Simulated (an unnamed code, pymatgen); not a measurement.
**Indexing a powder pattern**

Radiation: Ag Kα (mean) X-rays, λ = 0.560885 Å. One phase. It contains Cd, V and P. Its calculated density is 6.13 g/cm³.

Calculated pattern (pymatgen): kinematic powder X-ray diffraction, neutral independent atoms without anomalous dispersion, Lorentz-polarisation factor of an unpolarised beam without monochromator, no thermal factor. Listed are lines of intensity 0.1 or more between 0° and 25°.

| 2θ (°) | d (Å) | I |
| --- | --- | --- |
| 6.849 | 4.6950 | 0.7 |
| 8.755 | 3.6743 | 26.9 |
| 11.401 | 2.8233 | 8.9 |
| 13.074 | 2.4633 | 50.4 |
| 13.312 | 2.4195 | 100.0 |
| 13.722 | 2.3475 | 11.5 |
| 16.151 | 1.9964 | 45.2 |
| 17.561 | 1.8372 | 0.5 |
| 17.876 | 1.8050 | 1.5 |
| 18.399 | 1.7542 | 8.4 |
| 18.997 | 1.6994 | 20.4 |
| 20.835 | 1.5510 | 26.2 |
| 21.253 | 1.5208 | 12.4 |
| 22.918 | 1.4116 | 15.5 |
| 23.646 | 1.3688 | 14.6 |
| 23.946 | 1.3519 | 0.2 |
| 24.576 | 1.3177 | 1.7 |

Q: What are the crystal system, the lattice parameters and the possible space groups?

A cell with tetragonal axes accounts for every line: 1/d² = (h² + k²)/a² + l²/c². Least squares over the listed lines gives 1/a² = 0.062729 and 1/c² = 0.011341 Å⁻².

```
2θ (°)  1/d² obs  hkl  1/d² calc
 6.849   0.04537  002    0.04537
 8.755   0.07408  101    0.07407
11.401   0.12545  110    0.12546
13.074   0.16479  103    0.16480
13.312   0.17082  112    0.17082
13.722   0.18145  004    0.18146
16.151   0.25092  200    0.25092
17.561   0.29628  202    0.29628
17.876   0.30692  114    0.30692
18.399   0.32498  211    0.32499
18.997   0.34625  105    0.34626
20.835   0.41572  213    0.41572
21.253   0.43238  204    0.43238
22.918   0.50184  220    0.50183
23.646   0.53376  116    0.53374
23.946   0.54720  222    0.54720
24.576   0.57592  301    0.57590
```

Cell: a = 3.9927 Å, c = 9.3901 Å; volume 149.7 Å³.

All indices obey h+k+l=2n, so the lattice is body-centred (I). The space group sets no further condition on zones or rows. Absences alone leave I4, I-4, I4/m, I422, I4mm, I-4m2, I-42m and I4/mmm; intensities must choose among them.

The cell's mass is ρV/1.6605 = 552 u, which 2 × V2CdP2 (276.24 u each) matches.

The pattern was computed from this structure, V2CdP2, I4/mmm (no. 139):

| site | atom | x | y | z |
| --- | --- | --- | --- | --- |
| 2a | Cd | 0 | 0 | 0 |
| 4d | V | 0 | 1/2 | 1/4 |
| 4e | P | 1/2 | 1/2 | 0.1186 |

The structure is made up (other elements in a known structure type) and was relaxed with DFT (PBEsol) in that symmetry; it need not be stable.

Measured cost of the runs behind these results (V2CdP2), all on 4 threads of Arm Neoverse V1, shared host:

| program | run | level | atoms | k-mesh | cutoff | wall time |
| --- | --- | --- | --- | --- | --- | --- |
| pymatgen | X-ray powder pattern | – | – | – | – | 2 s |
| unnamed code | cell relaxation | PBEsol, spin-polarised | 5 | 10×10×10 | 420 eV | 1.9 min |

[Logs are printed without paths, hosts, clocks, repeated set-up lines and the standing remarks that a program may print on its own settings, such as how far it seeks lower states.]

[A formula made up here can match a known compound.]
